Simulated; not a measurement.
# Simulated STM of Ti(0001)-(√3×√3)R30°-I, fcc site

Wanted: filled- and empty-state images of Ti(0001)-(√3×√3)R30°-I, fcc site.

Method: plane-wave DFT, PBE-D3(BJ), built-in PAW, in the first sound run; inputs show where later runs differ.

Most raw output is cut from this account.

## Step 1: Starting point

The cell holds 13 atoms: 12 Ti and 1 I. Cell: a = 5.110 Å, b = 5.110 Å, c = 26.556 Å, α = 90.0°, β = 90.0°, γ = 60.0°. Vacuum lies along c.

Structure file:

```cif
data_structure
_symmetry_space_group_name_H-M 'P 1'
_symmetry_Int_Tables_number 1
_cell_length_a 5.1095
_cell_length_b 5.1095
_cell_length_c 26.5561
_cell_angle_alpha 90.000
_cell_angle_beta 90.000
_cell_angle_gamma 60.000
_cell_volume 600.43
loop_
_atom_site_label
_atom_site_type_symbol
_atom_site_fract_x
_atom_site_fract_y
_atom_site_fract_z
_atom_site_occupancy
Ti1 Ti 0.00000 0.33333 0.32008 1
Ti2 Ti 0.33333 0.66667 0.32008 1
Ti3 Ti 0.66667 0.00000 0.32008 1
Ti4 Ti 0.00000 0.00000 0.40828 1
Ti5 Ti 0.33333 0.33333 0.40828 1
Ti6 Ti 0.66667 0.66667 0.40828 1
Ti7 Ti 0.00000 0.33333 0.49648 1
Ti8 Ti 0.33333 0.66667 0.49648 1
Ti9 Ti 0.66667 0.00000 0.49648 1
Ti10 Ti 0.00000 0.00000 0.58468 1
Ti11 Ti 0.33333 0.33333 0.58468 1
Ti12 Ti 0.66667 0.66667 0.58468 1
I13 I 0.33333 0.00000 0.67992 1
```

## Step 2: Relaxation

The structure is relaxed first, because levels and dipoles at a surface follow the positions of the outer atoms.

Contents of input.yaml:

```yaml
crystal:
  lattice:
    - [5.1095498823, 0.0, 0.0]
    - [2.5547749412, 4.425, 0.0]
    - [0.0, 0.0, 26.5561035637]
  atoms:
    - { symbol: Ti, position: [0.0, 0.33333333, 0.3200770768] }
    - { symbol: Ti, position: [0.33333333, 0.66666667, 0.3200770768] }
    - { symbol: Ti, position: [0.66666667, 0.0, 0.3200770768] }
    - { symbol: Ti, position: [0.0, 0.0, 0.4082790223] }
    - { symbol: Ti, position: [0.33333333, 0.33333333, 0.4082790223] }
    - { symbol: Ti, position: [0.66666667, 0.66666667, 0.4082790223] }
    - { symbol: Ti, position: [0.0, 0.33333333, 0.4964809679] }
    - { symbol: Ti, position: [0.33333333, 0.66666667, 0.4964809679] }
    - { symbol: Ti, position: [0.66666667, 0.0, 0.4964809679] }
    - { symbol: Ti, position: [0.0, 0.0, 0.5846829134] }
    - { symbol: Ti, position: [0.33333333, 0.33333333, 0.5846829134] }
    - { symbol: Ti, position: [0.66666667, 0.66666667, 0.5846829134] }
    - { symbol: I, position: [0.3333333333, 1.0, 0.6799229232] }
kpoints:
  mp_grid: { grid: [6, 6, 1] }
hamiltonian:
  xc: pbe
  dispersion: d3bj
scf:
  occupations: { method: fermi_dirac, width: 0.1 }
  convergence: { dr2_threshold: 1.0e-08 }
efield:
  axis: 3
  dipole_correction: true
  ramp_position: 0.97
  ramp_width: 0.06
relax:
  f_tol: 0.015
  max_steps: 90
  constraints: [{ sites: [0, 1, 2, 3, 4, 5] }]
output:
  write_potential: true
  write_density: true
  volumetric_format: npy
```

Launch:

```console
> dft run input.yaml --threads 4 --pin off --max-ram 6144MiB --backend cpu --events-out ev --progress --plain --runs-dir out
```

Run time: 48 s. Hardware: 4 threads of Intel Xeon Platinum 8488C (Sapphire Rapids), shared host; peak memory 1.6 GiB; 3 min of CPU time.

Step by step:

| step | energy less that of the first step (eV) | largest force component (eV/Å) |
| --- | --- | --- |
| 1 | 0.0000 | 1.2057 |
| 2 | -0.2515 | 0.7389 |
| 3 | -0.3577 | 0.1733 |
| 4 | -0.3769 | 0.0777 |
| 5 | -0.3833 | 0.0107 |

The run keeps the 6 symmetry operations that it works with, so distortions that break them were not tested.

The atoms that moved most (Å):

| atom | dx | dy | dz | length |
| --- | --- | --- | --- | --- |
| I13 | 0.000 | 0.000 | -0.512 | 0.512 |
| Ti11 | 0.031 | 0.053 | -0.205 | 0.215 |
| Ti12 | 0.031 | -0.053 | -0.205 | 0.215 |
| Ti10 | -0.062 | 0.000 | -0.205 | 0.215 |
| Ti9 | -0.012 | 0.000 | -0.033 | 0.035 |
| Ti8 | 0.006 | 0.011 | -0.033 | 0.035 |
| Ti7 | 0.006 | -0.011 | -0.033 | 0.035 |

The relaxed structure:

```cif
data_structure
_symmetry_space_group_name_H-M 'P 1'
_symmetry_Int_Tables_number 1
_cell_length_a 5.1095
_cell_length_b 5.1095
_cell_length_c 26.5561
_cell_angle_alpha 90.000
_cell_angle_beta 90.000
_cell_angle_gamma 60.000
_cell_volume 600.43
loop_
_atom_site_label
_atom_site_type_symbol
_atom_site_fract_x
_atom_site_fract_y
_atom_site_fract_z
_atom_site_occupancy
Ti1 Ti 0.00000 0.33333 0.32008 1
Ti2 Ti 0.33333 0.66667 0.32008 1
Ti3 Ti 0.66667 0.00000 0.32008 1
Ti4 Ti 0.00000 0.00000 0.40828 1
Ti5 Ti 0.33333 0.33333 0.40828 1
Ti6 Ti 0.66667 0.66667 0.40828 1
Ti7 Ti 0.00238 0.33095 0.49523 1
Ti8 Ti 0.33333 0.66905 0.49523 1
Ti9 Ti 0.66428 0.00000 0.49523 1
Ti10 Ti 0.98795 0.00000 0.57695 1
Ti11 Ti 0.33333 0.34539 0.57695 1
Ti12 Ti 0.67872 0.65461 0.57695 1
I13 I 0.33333 0.00000 0.66065 1
```

Numbers from this step:

* energy at zero smearing: -37511.5193 eV
* work function, upper face: 3.764 eV
* work function, lower face: 4.422 eV
* dipole along the normal: 0.08224 e·Å
* step between the vacuum levels: -0.6582 eV

The relaxation took 5 steps and lowered the energy by 0.38 eV; the largest force on the free atoms ends at 0.011 eV/Å.

The work function of the upper face is 3.76 eV.

## Step 3: Band densities for the images

This step: plane-wave DFT, PBE-D3(BJ), built-in PAW; Tersoff-Hamann images.

In the Tersoff-Hamann model the current follows the density of the states between the Fermi level and the bias, at the tip's place. That density is a faint tail, so the mesh is dense, empty bands are added and converged tightly, and narrow windows give the spectrum.

Contents of input.yaml:

```yaml
crystal:
  lattice:
    - [5.1095498823, 0.0, 0.0]
    - [2.5547749412, 4.425, 0.0]
    - [0.0, 0.0, 26.5561035637]
  atoms:
    - { symbol: Ti, position: [0.0, 0.3333333333, 0.3200770768] }
    - { symbol: Ti, position: [0.3333333333, 0.6666666667, 0.3200770768] }
    - { symbol: Ti, position: [0.6666666667, 0.0, 0.3200770768] }
    - { symbol: Ti, position: [1.7e-09, 0.0, 0.4082790223] }
    - { symbol: Ti, position: [0.3333333333, 0.3333333317, 0.4082790223] }
    - { symbol: Ti, position: [0.666666665, 0.6666666683, 0.4082790223] }
    - { symbol: Ti, position: [0.0023820351, 0.3309512982, 0.4952300752] }
    - { symbol: Ti, position: [0.3333333333, 0.6690487018, 0.4952300752] }
    - { symbol: Ti, position: [0.6642846316, 0.0, 0.4952300752] }
    - { symbol: Ti, position: [-0.0120536782, 0.0, 0.5769451183] }
    - { symbol: Ti, position: [0.3333333333, 0.3453870116, 0.5769451183] }
    - { symbol: Ti, position: [0.6787203449, 0.6546129884, 0.5769451183] }
    - { symbol: I, position: [0.3333333333, 1.0, 0.6606487574] }
kpoints:
  mp_grid: { grid: [12, 12, 1] }
hamiltonian:
  xc: pbe
  dispersion: d3bj
scf:
  occupations: { method: fermi_dirac, width: 0.05 }
  convergence: { dr2_threshold: 1.0e-09 }
  n_extra_bands: 26
efield:
  axis: 3
  dipole_correction: true
  ramp_position: 0.97
  ramp_width: 0.06
output:
  band_densities:
    - { e_range: [-0.1, 0] }
    - { e_range: [-0.5, 0] }
    - { e_range: [-1.0, 0] }
    - { e_range: [0, 0.1] }
    - { e_range: [0, 0.5] }
    - { e_range: [0, 1.0] }
    - { e_range: [-2.0, -1.8] }
    - { e_range: [-1.8, -1.6] }
    - { e_range: [-1.6, -1.4] }
    - { e_range: [-1.4, -1.2] }
    - { e_range: [-1.2, -1.0] }
    - { e_range: [-1.0, -0.8] }
    - { e_range: [-0.8, -0.6] }
    - { e_range: [-0.6, -0.4] }
    - { e_range: [-0.4, -0.2] }
    - { e_range: [-0.2, 0.0] }
    - { e_range: [0.0, 0.2] }
    - { e_range: [0.2, 0.4] }
    - { e_range: [0.4, 0.6] }
    - { e_range: [0.6, 0.8] }
    - { e_range: [0.8, 1.0] }
    - { e_range: [1.0, 1.2] }
    - { e_range: [1.2, 1.4] }
    - { e_range: [1.4, 1.6] }
    - { e_range: [1.6, 1.8] }
    - { e_range: [1.8, 2.0] }
  band_residual_tolerance: 0.0001
  dos: { projected: true, e_range: [-5, 4] }
  write_potential: true
  write_density: true
  volumetric_format: npy
```

Run time: 74 s. Hardware: 4 threads; peak memory 2.5 GiB; 4.6 min of CPU time.

Numbers from this step:

* energy at zero smearing: -37511.5014 eV
* work function, upper face: 3.774 eV
* work function, lower face: 4.470 eV
* dipole along the normal: 0.08701 e·Å
* decay constant at -0.1 V: 1.181 Å⁻¹
* decay constant at -0.5 V: 1.171 Å⁻¹
* decay constant at -1 V: 1.193 Å⁻¹
* decay constant at +0.1 V: 1.152 Å⁻¹
* decay constant at +0.5 V: 1.067 Å⁻¹
* decay constant at +1 V: 1.004 Å⁻¹
* step between the vacuum levels: -0.6964 eV

Tip height over the top atom over a1 and a2. Constant current at the density 3.951e-06 e/Å^3, sample bias +0.1 V.

Ten even steps from '0' (2.81 Å) to '9' (3.19 Å):
```
578899999875310024
457788999986420012
245667889987641001
123445678888753100
001123456788754200
000001134677654210
000000012455554210
001110000134443210
012222100012222100
013444321000111000
124555542100000000
134677654210000001
345678875420000112
456788887531001234
667889987641001245
778899998642001245
788999998753100245
688999999864100135
```
Columns: a1 from 0 to 0.944; rows upwards: a2 from 0 to 0.944.

Tip height over the top atom over a1 and a2. Constant current at the density 2.046e-05 e/Å^3, sample bias +0.5 V.

Values in Å, 12 rows by 16 columns, each cell a mean:
```
2.94 3.05 3.14 3.21 3.27 3.30 3.31 3.30 3.25 3.18 3.07 2.94 2.81 2.73 2.74 2.82
2.83 2.93 3.03 3.12 3.19 3.24 3.27 3.27 3.25 3.20 3.11 3.00 2.87 2.75 2.70 2.73
2.69 2.76 2.85 2.95 3.03 3.10 3.15 3.18 3.19 3.16 3.11 3.02 2.92 2.80 2.70 2.66
2.63 2.67 2.72 2.79 2.87 2.94 3.01 3.06 3.09 3.09 3.06 3.00 2.92 2.81 2.72 2.65
2.65 2.66 2.68 2.70 2.72 2.76 2.81 2.86 2.91 2.94 2.94 2.91 2.86 2.80 2.72 2.67
2.71 2.74 2.75 2.76 2.75 2.73 2.72 2.73 2.76 2.79 2.81 2.81 2.79 2.75 2.72 2.70
2.81 2.86 2.90 2.91 2.90 2.86 2.80 2.74 2.69 2.67 2.67 2.69 2.70 2.71 2.73 2.76
2.91 2.97 3.01 3.03 3.03 3.00 2.94 2.85 2.75 2.68 2.64 2.64 2.66 2.71 2.76 2.83
3.01 3.08 3.13 3.16 3.17 3.14 3.09 3.02 2.90 2.78 2.69 2.65 2.67 2.74 2.82 2.91
3.06 3.13 3.19 3.23 3.24 3.23 3.20 3.13 3.02 2.90 2.77 2.69 2.69 2.76 2.85 2.96
3.07 3.16 3.23 3.27 3.30 3.30 3.28 3.23 3.14 3.03 2.89 2.77 2.72 2.75 2.85 2.96
3.04 3.14 3.21 3.27 3.31 3.32 3.32 3.28 3.21 3.11 2.98 2.85 2.75 2.73 2.81 2.92
```
Columns: a1 from 0 to 0.944; rows upwards: a2 from 0 to 0.944.

Tip height over the top atom over a1 and a2. Constant current at the density 2.288e-06 e/Å^3, sample bias +1 V.

Ten even steps from '_' (4.90 Å) to '@' (5.15 Å):
```
--==**##%%@@@@@@@@%%##**==--::....::
::--++**##%%@@@@@@%%##**++--::......
..::--++**##%%%%%%%%##**++--::..____
__..::--++****########**++--::..____
____..::--==++********++==--::..____
______..::----==++++++====--::..____
________..::::------------::::..____
________......::::::::::::::......__
....................................
::::::::::::......__________......::
------------::::..____________..::::
--==++++++====--::..__________..::--
==++********++==--::..________..::--
++****########**++--::..______..::--
++**##%%%%%%%%##**++--::..____..::--
++**##%%@@@@@@%%##**++--::......::--
==**##%%@@@@@@@@%%##**==--::....::--
==++##%%@@@@@@@@@@%%**++--::......::
```
Columns: a1 from 0 to 0.944; rows upwards: a2 from 0 to 0.944.

Tip height over the top atom over a1 and a2. Constant current at the density 2.197e-05 e/Å^3, sample bias -1 V.

Ten even steps from '_' (2.64 Å) to '@' (3.31 Å):
```
==**##%%@@@@@@@@@@@@%%**++--::..::--
--++**##%%@@@@@@@@@@%%##++==::....::
::--++**##%%%%@@@@%%%%##**==--..__..
..::--==++**##%%%%%%%%##**++--..____
____..--==++****######****++--::____
______..::--==++++******++==--::..__
________..::::--====++++====--::..__
____..........::::----------::::..__
....::::::::..........::::::::......
::----------::::..______..........::
--====++++====--::..__________..::::
==++++******++==--::..________..::--
++****######****++--::________..--==
++**##%%%%%%%%##**++--..____..::--==
**##%%%%@@@@%%%%##**==--..__..::--++
**##%%@@@@@@@@@@%%##++==::....::--++
**##%%@@@@@@@@@@@@%%**++--::..::--==
++**%%%%@@@@@@@@@@%%##**==::....::==
```
Columns: a1 from 0 to 0.944; rows upwards: a2 from 0 to 0.944.

Density over a1 and a2. Constant height 5 Å over the top atom, sample bias +0.5 V.

Values in units of 1e-7 e/Å³, 12 rows by 16 columns, each cell a mean:
```
2.8 3.0 3.2 3.5 3.7 3.8 3.8 3.8 3.6 3.4 3.1 2.9 2.7 2.5 2.5 2.6
2.6 2.8 3.0 3.2 3.4 3.6 3.7 3.7 3.6 3.4 3.2 2.9 2.7 2.6 2.5 2.5
2.4 2.5 2.7 2.8 3.0 3.2 3.3 3.4 3.4 3.3 3.1 2.9 2.7 2.6 2.5 2.4
2.4 2.4 2.5 2.6 2.7 2.9 3.0 3.1 3.1 3.1 3.0 2.9 2.7 2.6 2.5 2.4
2.4 2.4 2.4 2.5 2.5 2.6 2.7 2.7 2.8 2.8 2.8 2.7 2.6 2.6 2.5 2.4
2.5 2.5 2.5 2.5 2.5 2.5 2.5 2.5 2.6 2.6 2.6 2.6 2.6 2.5 2.5 2.5
2.7 2.7 2.7 2.7 2.7 2.6 2.6 2.5 2.5 2.4 2.4 2.4 2.5 2.5 2.5 2.6
2.8 2.9 2.9 3.0 2.9 2.9 2.8 2.6 2.5 2.4 2.4 2.4 2.4 2.5 2.6 2.7
3.0 3.1 3.2 3.3 3.3 3.2 3.1 2.9 2.7 2.6 2.4 2.4 2.4 2.5 2.6 2.8
3.0 3.2 3.4 3.5 3.6 3.5 3.4 3.2 2.9 2.7 2.6 2.5 2.5 2.5 2.6 2.8
3.0 3.3 3.5 3.7 3.8 3.8 3.7 3.5 3.3 3.0 2.8 2.6 2.5 2.5 2.6 2.8
2.9 3.2 3.5 3.7 3.8 3.9 3.9 3.7 3.5 3.2 2.9 2.7 2.6 2.5 2.6 2.7
```
Columns: a1 from 0 to 0.944; rows upwards: a2 from 0 to 0.944.

The local density of states 4 A over the top atom by energy, zero at the Fermi level; values in e/(Å³ eV):

| energy (eV) | mean over the cell | over I (atom 13) |
| --- | --- | --- |
| -1.90 | 2.2e-6 | 5.6e-6 |
| -1.70 | 2.0e-6 | 5.6e-6 |
| -1.50 | 8.7e-7 | 2.4e-6 |
| -1.30 | 1.3e-6 | 4.0e-6 |
| -1.10 | 8.6e-7 | 2.1e-6 |
| -0.90 | 6.7e-7 | 1.4e-6 |
| -0.70 | 2.6e-6 | 4.8e-6 |
| -0.50 | 9.9e-7 | 2.6e-6 |
| -0.30 | 2.7e-6 | 5.1e-6 |
| -0.10 | 3.0e-6 | 3.7e-6 |
| -0.05 | 3.3e-6 | 4.6e-6 |
| 0.05 | 3.9e-6 | 5.0e-6 |
| 0.10 | 3.2e-6 | 5.2e-6 |
| 0.30 | 5.6e-6 | 1.2e-5 |
| 0.50 | 8.7e-6 | 9.6e-6 |
| 0.70 | 3.9e-5 | 6.0e-5 |
| 0.90 | 2.9e-5 | 5.7e-5 |
| 1.10 | 1.8e-5 | 3.5e-5 |
| 1.30 | 2.2e-5 | 4.2e-5 |
| 1.50 | 3.3e-5 | 9.7e-5 |
| 1.70 | 4.4e-5 | 7.4e-5 |
| 1.90 | 7.3e-5 | 8.5e-5 |

States from -0.1 to 0 eV. The planar mean of the window's density by height over the top atom:

```
height over the top atom (Å)  planar mean of the window's density (e/Å³)
                        1.50                                      1.4e-4
                        1.75                                      7.6e-5
                        2.00                                      4.1e-5
                        2.25                                      2.2e-5
                        2.50                                      1.2e-5
                        2.75                                      6.5e-6
                        3.00                                      3.6e-6
                        3.25                                      1.9e-6
                        3.50                                      1.1e-6
                        3.75                                      5.9e-7
                        4.00                                      3.3e-7
                        4.25                                      1.8e-7
                        4.50                                      1.0e-7
                        4.75                                      5.6e-8
                        5.00                                      3.2e-8
                        5.25                                      1.8e-8
                        5.50                                      1.0e-8
                        5.75                                      5.8e-9
                        6.00                                      3.4e-9
                        6.25                                      2.0e-9
                        6.50                                      1.2e-9
                        6.75                                     8.0e-10
                        7.00                                     5.7e-10
                        7.25                                     4.8e-10
```

Projected DOS per atom over height of the atomic layer and energy from the Fermi level. Layers: Ti3 Ti3 Ti3 Ti3 I from below.

Ten even steps from '0' (0.05 states/eV) to '9' (4.40 states/eV), each cell a mean:
```
43230
22220
44440
45670
43340
63230
52250
21120
45440
21120
22220
23320
22220
12210
01100
00000
00000
00000
00009
00007
00006
00005
```
Columns: height of the atomic layer (Å) from 8.5 to 17.5; rows upwards: energy from the Fermi level (eV) from -4.97 to 1.96.

Band density in the ca plane at fractional y = 0.000, with atoms of Ti and I within 0.2 Å of it.

Ten steps, logarithmic in the rise over the least value, from '0' (0.00 Å⁻³) to '9' (0.14 Å⁻³), each cell a mean:
```
44334688644432123589753321100000000000000000
54433456544442223467654321000000000000000000
76432224444554433455544321000000000000000000
98632213444577743344544311000000000000000000
99743212344578742334443210000000000000000000
98643212344467753334433100000000000000000000
65432222333334542233332111110000000000000000
43222222222222222222221112211000000000000000
32211122221111111122211002110000000000000000
32211222211111111122111102110000000000000000
43222222222221112223211122211000000000000000
43323443333332222345421233221000000000000000
44333676544432123578642222211000000000000000
44334788654432123689853222110000000000000000
```
Columns run along c (16.0 Å, from fractional 0.32 to 0.92 of the cell), rows up along a (5.1 Å). Atoms in or near the plane, at fractional coordinates: Ti at (0.32, 0.67), Ti at (0.41, 0.00), Ti at (0.50, 0.66), Ti at (0.58, 0.99), I at (0.66, 0.33).

Band density in the ca plane at fractional y = 0.000, with atoms of Ti and I within 0.2 Å of it.

Ten steps, logarithmic in the rise over the least value, from '0' (0.00 Å⁻³) to '9' (0.47 Å⁻³), each cell a mean:
```
44444677654432233689753221100000000000000000
44433456544443233577554321000000000000000000
77533334444455433455444321000000000000000000
98643223334577643344443210000000000000000000
99643223334578753334443210000000000000000000
98633223333467742233332100000000000000000000
65432222333335532223321111210000000000000000
43222222222223332222221112221000000000000000
43222222222222222222211102111000000000000000
43222222222222222222211102111000000000000000
43222222222222322223221222221000000000000000
43333444333333333345432223221000000000000000
44334577544333233577742222210000000000000000
44445788754432234689853221110000000000000000
```
Columns run along c (16.0 Å, from fractional 0.32 to 0.92 of the cell), rows up along a (5.1 Å). Atoms in or near the plane, at fractional coordinates: Ti at (0.32, 0.67), Ti at (0.41, 0.00), Ti at (0.50, 0.66), Ti at (0.58, 0.99), I at (0.66, 0.33).

Band density in the ca plane at fractional y = 0.000, with atoms of Ti and I within 0.2 Å of it.

Ten steps, logarithmic in the rise over the least value, from '0' (0.00 Å⁻³) to '9' (0.90 Å⁻³), each cell a mean:
```
44445788754445555689863211000000000000000000
55444566544445554577543210000000000000000000
76544555444456554455443210000000000000000000
98655555444578754444433210000000000000000000
99755555444689854444432110000000000000000000
98655555444578743344332111100000000000000000
65444444443456533333321111210000000000000000
43333333333333332233211112211000000000000000
32222222233322222222211101111000000000000000
32222222233322322222211101111000000000000000
33333333333333333233211122111000000000000000
43333455433444444345421122211000000000000000
44444688644445555578742122110000000000000000
44445799754445555689863211100000000000000000
```
Columns run along c (16.0 Å, from fractional 0.32 to 0.92 of the cell), rows up along a (5.1 Å). Atoms in or near the plane, at fractional coordinates: Ti at (0.32, 0.67), Ti at (0.41, 0.00), Ti at (0.50, 0.66), Ti at (0.58, 0.99), I at (0.66, 0.33).

By hand: a state at energy E under a flat barrier decays with κ = 0.512 √(barrier in eV) Å⁻¹. For the window at +0.1 V the mean barrier is 3.77 − (+0.05) = 3.72 eV, so κ = 0.99 Å⁻¹ for states at the zone centre; the fit gives 1.15 Å⁻¹. It is larger, as for states with momentum along the surface, which decay faster.

Over the biases and setpoints the corrugation runs from 0.082 to 0.76 Å.

(Continued in part 2 of 2.)

[Logs are printed without paths, hosts, clocks, repeated set-up lines and the standing remarks that a program may print on its own settings, such as how far it seeks lower states.]

[Hosts, paths, dates, database ids (printed as entryN), source tags and the programs' standing remarks are cut or masked in the printed files.]
